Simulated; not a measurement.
# Simulated STM of Co monolayer on Be(0001), started ferromagnetic, part 3 of 3

Aim: Tersoff-Hamann images and vacuum spectra of Co monolayer on Be(0001), started ferromagnetic.

Plane-wave DFT, PBE, built-in PAW (the session's first sound run).

So far, work function, upper face (eV): step 2 (relaxation) 5.14; step 3 (band densities for the images) 5.15.

## Step 4: A changed input

Level of this step: plane-wave DFT, PBE, built-in PAW; Tersoff-Hamann images.

A run with a changed input: it repeats the earlier run that gave the images with kpoints.mp_grid.grid from [18, 30, 1] to [4, 8, 1]; its output block differs too.

Contents of input.yaml:

```yaml
crystal:
  lattice:
    - [4.58, 0.0, 0.0]
    - [1.145, 1.9831981747, 0.0]
    - [0.0, 0.0, 24.17686]
  atoms:
    - { symbol: Be, position: [0.0, 0.0, 0.3515758457] }
    - { symbol: Be, position: [0.5, 0.0, 0.3515758457] }
    - { symbol: Be, position: [0.33333333, 0.66666667, 0.4257879228] }
    - { symbol: Be, position: [0.83333333, 0.66666667, 0.4257879228] }
    - { symbol: Be, position: [-4.4e-09, 4.4e-09, 0.5004178271] }
    - { symbol: Be, position: [0.4999999956, 4.4e-09, 0.5004178271] }
    - { symbol: Be, position: [0.3333333266, 0.6666666734, 0.5757110137] }
    - { symbol: Be, position: [0.8333333266, 0.6666666734, 0.5757110137] }
    - { symbol: Co, position: [-7.7e-09, 7.7e-09, 0.6514256416], spin: 3.0 }
    - { symbol: Co, position: [0.4999999923, 7.7e-09, 0.6514256416], spin: 3.0 }
magnetization:
  spin_polarized: true
kpoints:
  mp_grid: { grid: [4, 8, 1] }
hamiltonian:
  xc: pbe
scf:
  occupations: { method: fermi_dirac, width: 0.05 }
  convergence: { dr2_threshold: 1.0e-09 }
  n_extra_bands: 22
efield:
  axis: 3
  dipole_correction: true
  ramp_position: 0.97
  ramp_width: 0.06
output:
  band_densities: [{ e_range: [-0.7, 0] }, { e_range: [0, 0.7] }]
  write_potential: true
  write_density: true
  volumetric_format: npy
```

Run with:

```console
$ dft run input.yaml --threads 4 --pin off --max-ram 6144MiB --backend cpu --events-out ev --progress --plain --runs-dir out
```

Numbers of over 12 decimals in the logs are rounded to 6 here.

The log of the run:

```text
[...]
Crystal: 10 atoms, lattice volume = 219.600 Å³
Basis set: ecut = 420 eV, 4315 PW (Γ)
Bands: 47, of which v1, the nominal top of the filled ones, is band 25 counted from 1 (24 counted from 0)
Symmetry: 4 space group operations
k-points: 13 of 32 (time reversal used)
[...]
Starting moments: Σ|m| = 6 μB on 2 of 10 sites
[...]
SCF iter   1: F=—  HF=-10993.699865 eV  |F-HF|=—  |Δ(HF+E_count)|=         —  Δρ=7.62e-2 (↑7.62e-2 ↓2.86e-2)  dr2=1.82e1  dr2_m=4.94e0  M=3.332 μB ∫|m|=3.599 μB  β_m=0.67  ethr=3.10e-3  p=0.000 e·Å  D=1.19e-6 V/Å  ΔV_dip=-0.00 eV  dr2_dipole=1.66e0  V_vac-E_F(+/−)=8.37/8.37 eV  ⟨swp⟩=11.2  Hψ=9056  notcnv=0  defer=142
[...]
SCF iter   2: F=—  HF=-10991.915559 eV  |F-HF|=—  |Δ(HF+E_count)|=    1.78e0  Δρ=3.25e-2 (↑3.25e-2 ↓1.12e-2)  dr2=8.07e0  dr2_m=7.99e-1  M=3.083 μB ∫|m|=3.500 μB  β_m=1.00  ethr=3.10e-3  p=-0.067 e·Å  D=-5.50e-2 V/Å  ΔV_dip=1.33 eV  dr2_dipole=2.44e0  V_vac-E_F(+/−)=7.50/6.17 eV  ⟨swp⟩=2.1  Hψ=1983  notcnv=0  defer=361  κ⁻¹=1.0e0(r=1)
[...]
spin=Collinear: Resta preconditioning applied to the charge; magnetization (m = ρ↑ − ρ↓) channel mixes plain (no charge-response kernel on spin).
density mixer auto → broyden: gapped, with many states about μ (density of states about μ 1.45 of a free-electron gas's, 38 screened modes)
SCF iter   3: F=—  HF=-10992.554311 eV  |F-HF|=—  |Δ(HF+E_count)|=   6.39e-1  Δρ=5.51e-2 (↑1.54e-2 ↓5.51e-2)  dr2=1.54e2  dr2_m=1.06e0  M=2.146 μB ∫|m|=2.519 μB  β_m=1.00  ethr=3.10e-3  p=0.150 e·Å  D=1.23e-1 V/Å  ΔV_dip=-2.98 eV  dr2_dipole=7.51e1  V_vac-E_F(+/−)=4.17/7.15 eV  ⟨swp⟩=2.8  Hψ=1911  notcnv=0  defer=352  κ⁻¹=1.8e-2(r=2)
[...]
SCF iter  22: F=-10992.016289 eV  HF=-10992.016289 eV  |F-HF|=5.46e-12  |Δ(HF+E_count)|=  7.46e-11  Δρ=1.03e-7 (↑8.36e-8 ↓1.03e-7)  dr2=8.85e-12  dr2_m=1.65e-11  M=2.619 μB ∫|m|=3.109 μB  ethr=1.00e-12  p=0.014 e·Å  D=1.19e-2 V/Å  ΔV_dip=-0.29 eV  dr2_dipole=1.98e-12  V_vac-E_F(+/−)=5.10/5.39 eV  ⟨swp⟩=15.9  Hψ=8212  notcnv=0
SCF 1 converged in 22 iterations: F = -10992.016289 eV  dr2 = 8.85e-12
[...]
SCF iter   1: F=—  HF=-10992.016289 eV  |F-HF|=—  |Δ(HF+E_count)|=         —  Δρ=9.82e-8 (↑9.82e-8 ↓9.48e-8)  dr2=8.11e-12  dr2_m=1.78e-11  M=2.619 μB ∫|m|=3.109 μB  ethr=1.00e-12  p=0.014 e·Å  D=1.19e-2 V/Å  ΔV_dip=-0.29 eV  dr2_dipole=1.93e-12  V_vac-E_F(+/−)=5.10/5.39 eV  ⟨swp⟩=1.0  Hψ=4856  notcnv=0
efield: sawtooth ramp at fractional position 0.9700 (kept from the solve that this one continues, or follows in the run), width 0.0600; the density the first Hamiltonian is built on has a dipole p = 0.014 e·Å; the dipole correction subtracts the counter field D = 1.19e-2 V/Å, which shifts the + side's vacuum level by -0.29 eV against the − side's; the planar-averaged density in the ramp window peaks in size at 7.7e-6 e/Å³
[...]
SCF iter   2: F=—  HF=-11001.547718 eV  |F-HF|=—  |Δ(HF+E_count)|=    9.53e0  Δρ=1.14e-1 (↑1.14e-1 ↓1.00e-1)  dr2=7.91e2  dr2_m=1.21e-1  M=0.915 μB ∫|m|=1.306 μB  ethr=2.00e-6  p=-0.309 e·Å  D=-2.55e-1 V/Å  ΔV_dip=6.16 eV  dr2_dipole=3.35e2  V_vac-E_F(+/−)=7.04/0.88 eV  ⟨swp⟩=1.7  Hψ=7182  notcnv=0
[...]
SCF iter   4: F=—  HF=-10992.042736 eV  |F-HF|=—  |Δ(HF+E_count)|=   1.61e-1  Δρ=5.68e-4 (↑1.02e-4 ↓5.68e-4)  dr2=2.19e-3  dr2_m=1.88e-4  M=1.312 μB ∫|m|=1.663 μB  ethr=2.00e-6  p=0.006 e·Å  D=4.82e-3 V/Å  ΔV_dip=-0.12 eV  dr2_dipole=4.58e-4  V_vac-E_F(+/−)=5.13/5.25 eV  ⟨swp⟩=1.5  Hψ=4049  notcnv=0
this SCF's setup event announced max_iter 4: a cap that the engine derives, which gives way to 178 iterations because this look along open shells stands lower than the state that it set out from. From here on the SCF can send more iterations than it announced.
SCF iter   5: F=—  HF=-10992.042647 eV  |F-HF|=—  |Δ(HF+E_count)|=   8.90e-5  Δρ=3.38e-5 (↑9.29e-6 ↓3.38e-5)  dr2=1.17e-5  dr2_m=3.60e-7  M=1.317 μB ∫|m|=1.662 μB  ethr=2.00e-6  p=0.006 e·Å  D=4.91e-3 V/Å  ΔV_dip=-0.12 eV  dr2_dipole=2.13e-6  V_vac-E_F(+/−)=5.12/5.24 eV  ⟨swp⟩=1.0  Hψ=2564  notcnv=0
[...]
SCF iter  17: F=-10992.042647 eV  HF=-10992.042647 eV  |F-HF|=9.09e-12  |Δ(HF+E_count)|=  3.64e-12  Δρ=2.38e-10 (↑5.16e-11 ↓2.38e-10)  dr2=1.25e-15  dr2_m=2.38e-17  M=1.315 μB ∫|m|=1.661 μB  ethr=1.00e-12  p=0.006 e·Å  D=4.87e-3 V/Å  ΔV_dip=-0.12 eV  dr2_dipole=4.15e-16  V_vac-E_F(+/−)=5.12/5.24 eV  ⟨swp⟩=1.0  Hψ=2548  notcnv=0
SCF 2 converged in 17 iterations: F = -10992.042647 eV  dr2 = 1.25e-15
[...]
SCF iter   2: F=-10992.042647 eV  HF=-10992.042647 eV  |F-HF|=1.82e-12  |Δ(HF+E_count)|=  5.46e-12  Δρ=1.54e-10 (↑1.51e-10 ↓1.54e-10)  dr2=4.30e-16  dr2_m=1.12e-18  M=1.315 μB ∫|m|=1.661 μB  ethr=1.00e-12  p=0.006 e·Å  D=4.87e-3 V/Å  ΔV_dip=-0.12 eV  dr2_dipole=5.50e-17  V_vac-E_F(+/−)=5.12/5.24 eV  ⟨swp⟩=8.6  Hψ=4525  notcnv=0
SCF 3 converged in 2 iterations: F = -10992.042647 eV  dr2 = 4.30e-16
[...]
SCF iter   4: F=—  HF=-10992.054390 eV  |F-HF|=—  |Δ(HF+E_count)|=   8.96e-1  Δρ=8.85e-3 (↑2.45e-3 ↓8.85e-3)  dr2=3.19e0  dr2_m=2.61e-2  M=2.484 μB ∫|m|=3.005 μB  ethr=2.00e-6  p=0.018 e·Å  D=1.52e-2 V/Å  ΔV_dip=-0.37 eV  dr2_dipole=1.38e0  V_vac-E_F(+/−)=5.24/5.60 eV  ⟨swp⟩=1.1  Hψ=4355  notcnv=0
an SCF towards Hund's moment on open shells that bore less, with the run's symmetry operations kept, reached no lower state that the run goes on to. This is no proof of a minimum
[...]
SCF converged after 2 iterations
Magnetization: 1.3153 μB (25.6577 up, 24.3423 down)
Absolute magnetization: 1.6626 μB (∫|ρ↑−ρ↓|, with the PAW one-centre terms)
[...]
Per-site moments (μB) at R_I (Å): [(-0.00554361, 0.919351), (-0.00554361, 0.919351), (-0.000949189, 0.919351), (-0.000949189, 0.919351), (0.016172, 0.922709), (0.016172, 0.922709), (-0.000491658, 0.928053), (-0.000491658, 0.928053), (0.673384, 0.931457), (0.673384, 0.931457)]
Free energy (F): -10992.042647 eV
[...]
Internal energy: -10992.009002 eV  (E = F + TS)
E sigma→0 (E₀):  -10992.025825 eV
Entropy (-TS):   -0.033646 eV (-3.365 meV/atom)
Fermi energy:    0.934670 eV
Dipole field:    D = 0.004867 V/Å  (p = 0.005906 e·Å, saw-weighted, corrected)
Work function:   Φ+ = 5.1237 eV   Φ− = 5.2414 eV
[...]
--- Band table (eV; the first three rows and the last of 26) ---
  k-point 0 ↑: bands = [... 21 lower, -0.9084, -0.2377, -0.0067, 0.4476, 0.5423, 0.5423, 1.6302, 2.1273, ... 18 higher]
  k-point 1 ↑: bands = [... 21 lower, -0.7294, -0.3394, -0.1912, -0.0620, 0.4610, 0.8472, 1.3101, 3.1094, ... 18 higher]
  k-point 2 ↑: bands = [... 21 lower, -0.7694, 0.1568, 0.2785, 0.3191, 0.3217, 1.8751, 2.6984, 3.5202, ... 18 higher]
  k-point 12 ↓: bands = [... 21 lower, 0.0272, 0.5819, 0.5819, 2.1464, 2.1464, 3.5713, 3.5713, 4.2265, ... 18 higher]
--- Band densities, each state counted as filled ---
  window                                       electrons  max residual (eV)  cut levels
  e_range: [-0.7, 0]                 1.843750 + 2.343750             1.6e-6           0
  e_range: [0, 0.7]                  1.031250 + 2.031250             1.7e-6           0
```

The job ended after 70 s (4 threads of Arm Neoverse V2, shared host; peak memory 0.9 GiB; 4.5 min of CPU time).

| quantity | this run | earlier run | difference |
| --- | --- | --- | --- |
| work function, upper face (eV) | 5.124 | 5.154 | -0.031 |
| work function, lower face (eV) | 5.241 | 5.264 | -0.023 |
| dipole along the normal (e·Å) | 0.005906 | 0.005499 | 4.1e-4 |
| total moment (μB) | 1.315 | 2.145 | -0.83 |
| decay constant at -0.7 V (Å⁻¹) | 1.522 | 1.196 | 0.33 |
| corrugation at -0.7 V, setpoint from 3.5 Å (Å) | 0.03489 | 0.01069 | 0.024 |
| corrugation at -0.7 V, setpoint from 3.5 Å, polarised tip (Å) | 0.06807 | 0.01089 | 0.057 |
| decay constant at +0.7 V (Å⁻¹) | 1.146 | 1.180 | -0.033 |
| corrugation at +0.7 V, setpoint from 3.5 Å (Å) | 0.01345 | 0.01318 | 2.7e-4 |

What moves beyond 0.01 in its unit (for the dipole 0.5 % and 5e-5 e·Å, for corrugations under 0.1 Å a tenth of their size): total moment (-0.83 μB), decay constant at -0.7 V (+0.326 Å⁻¹), corrugation at -0.7 V, setpoint from 3.5 Å, polarised tip (+0.0572 Å), dipole along the normal (+0.000407 e·Å) and corrugation at -0.7 V, setpoint from 3.5 Å (+0.0242 Å), among others.

The change shows in the results, which are not taken further.

## Step 5: Varying the input

An input spoilt on purpose, to show how the run answers: it repeats the earlier run that gave the images with kpoints.mp_grid.grid from [18, 30, 1] to [1, 1, 1], and scf.max_iter set to 50; its output block differs too.

input.yaml: that of step 4 with these lines changed.

```diff
@@ -19,3 +19,3 @@
 kpoints:
-  mp_grid: { grid: [4, 8, 1] }
+  mp_grid: { grid: [1, 1, 1] }
 hamiltonian:
@@ -26,2 +26,3 @@
   n_extra_bands: 22
+  max_iter: 50
 efield:
```

The log of the run:

```text
[...]
Crystal: 10 atoms, lattice volume = 219.600 Å³
Basis set: ecut = 420 eV, 4315 PW (Γ)
Bands: 47, of which v1, the nominal top of the filled ones, is band 25 counted from 1 (24 counted from 0)
Symmetry: 4 space group operations
k-points: 1
[...]
Starting moments: Σ|m| = 6 μB on 2 of 10 sites
[...]
SCF iter   1: F=—  HF=-11013.563247 eV  |F-HF|=—  |Δ(HF+E_count)|=         —  Δρ=4.55e-2 (↑4.24e-2 ↓4.55e-2)  dr2=6.13e1  dr2_m=1.04e0  M=5.901 μB ∫|m|=5.928 μB  β_m=1.00  ethr=3.10e-3  p=0.000 e·Å  D=1.19e-6 V/Å  ΔV_dip=-0.00 eV  dr2_dipole=2.46e1  V_vac-E_F(+/−)=8.89/8.89 eV  ⟨swp⟩=9.5  Hψ=619  notcnv=0  defer=12
[...]
SCF iter  32: F=-11011.387926 eV  HF=-11011.387926 eV  |F-HF|=4.18e-11  |Δ(HF+E_count)|=  9.09e-12  Δρ=1.15e-7 (↑5.66e-8 ↓1.15e-7)  dr2=6.66e-11  dr2_m=6.83e-12  M=6.000 μB ∫|m|=6.206 μB  ethr=1.00e-12  p=0.007 e·Å  D=5.36e-3 V/Å  ΔV_dip=-0.13 eV  dr2_dipole=6.05e-12  V_vac-E_F(+/−)=8.78/8.91 eV  ⟨swp⟩=12.0  Hψ=533  notcnv=0
SCF 1 converged in 32 iterations: F = -11011.387926 eV  dr2 = 6.66e-11
[...]
this state was not tested for a lower state beside it, because the mixer in use, unlike msr1, does not test its closes by its own steps (another_mixer; see scf.mixing.algorithm and scf.lower_state_search)
SCF converged after 32 iterations
Magnetization: 5.9999 μB (28.0000 up, 22.0000 down)
Absolute magnetization: 6.2091 μB (∫|ρ↑−ρ↓|, with the PAW one-centre terms)
[...]
Per-site moments (μB) at R_I (Å): [(0.175952, 0.919351), (0.175952, 0.919351), (0.069025, 0.919351), (0.069025, 0.919351), (0.029374, 0.922709), (0.029374, 0.922709), (0.036136, 0.928053), (0.036136, 0.928053), (2.342044, 0.931457), (2.342044, 0.931457)]
Free energy (F): -11011.387926 eV
[...]
Internal energy: -11011.329311 eV  (E = F + TS)
E sigma→0 (E₀):  -11011.358619 eV
Entropy (-TS):   -0.058615 eV (-5.861 meV/atom)
Fermi energy:    -1.576246 eV
Dipole field:    D = 0.005353 V/Å  (p = 0.006497 e·Å, saw-weighted, corrected)
Work function:   Φ+ = 8.7849 eV   Φ− = 8.9143 eV
[...]
--- Band table (eV) ---
  k-point 0 ↑: bands = [... 21 lower, -4.1246, -3.3394, -2.7872, -2.7640, -2.7193, -2.6322, -2.0792, -0.9419, ... 18 higher]
  k-point 0 ↓: bands = [... 21 lower, -1.6338, -1.5143, -1.3640, -1.2498, -1.1565, -0.5328, -0.4305, 0.1512, ... 18 higher]
--- Band densities, each state counted as filled ---
  window                                       electrons  max residual (eV)  cut levels
  e_range: [-0.7, 0]                 1.000000 + 2.000000             2.1e-6           0
  e_range: [0, 0.7]                  1.000000 + 4.000000             3.7e-5           0
```

The job ended after 1.7 s (4 threads; peak memory 0.38 GiB).

| quantity | this run | earlier run | difference |
| --- | --- | --- | --- |
| dipole along the normal (e·Å) | 0.006497 | 0.005499 | 1.0e-3 |
| total moment (μB) | 6.000 | 2.145 | 3.9 |
| decay constant at -0.7 V (Å⁻¹) | 1.465 | 1.196 | 0.27 |
| corrugation at -0.7 V, setpoint from 3.5 Å (Å) | 0.001769 | 0.01069 | -0.0089 |
| corrugation at -0.7 V, setpoint from 3.5 Å, polarised tip (Å) | 0.001717 | 0.01089 | -0.0092 |
| decay constant at +0.7 V (Å⁻¹) | 1.512 | 1.180 | 0.33 |
| corrugation at +0.7 V, setpoint from 3.5 Å (Å) | 0.08655 | 0.01318 | 0.073 |

What moves beyond 0.01 in its unit (for the dipole 0.5 % and 5e-5 e·Å, for corrugations under 0.1 Å a tenth of their size): total moment (+3.85 μB), decay constant at +0.7 V (+0.332 Å⁻¹), decay constant at -0.7 V (+0.269 Å⁻¹), corrugation at +0.7 V, setpoint from 3.5 Å (+0.0734 Å) and dipole along the normal (+0.000997 e·Å), among others.

The fault (one k-point for a small cell) shows in the results, which are not taken further.

## Step 6: Outcome

| Property | Result |
| --- | --- |
| work function | 5.15 eV |
| filled states, sample bias -0.2 V, setpoint the mean density at 3.5 Å | corrugation 0.013 Å, highest over Co |
| filled states, sample bias -0.7 V, setpoint the mean density at 3.5 Å | corrugation 0.011 Å, highest over Co |
| filled states, sample bias -1.5 V, setpoint the mean density at 3.5 Å | corrugation 0.0034 Å, too flat to name a site |
| empty states, sample bias +0.2 V, setpoint the mean density at 3.5 Å | corrugation 0.016 Å, highest over Co |
| empty states, sample bias +0.7 V, setpoint the mean density at 3.5 Å | corrugation 0.013 Å, highest over Co |
| empty states, sample bias +1.5 V, setpoint the mean density at 3.5 Å | corrugation 0.0067 Å, too flat to name a site |

What this shows: The images are almost flat: the corrugation stays under 0.02 Å. Between 3 and 5 Å the density falls as exp(−2κz) with κ from 1.12 to 1.28 Å⁻¹, so the current drops by a factor of 9.3 to 13 per ångström. The Tersoff-Hamann model takes an s-wave tip and leaves out forces between tip and sample. The in-plane cell was held at the value typed in, not relaxed. The magnetic order is the one reached from the typed start; other orders were not compared.

[Logs are printed without paths, hosts, clocks, repeated set-up lines and the standing remarks that a program may print on its own settings, such as how far it seeks lower states.]

[Hosts, paths, dates, database ids (printed as entryN), source tags and the programs' standing remarks are cut or masked in the printed files.]
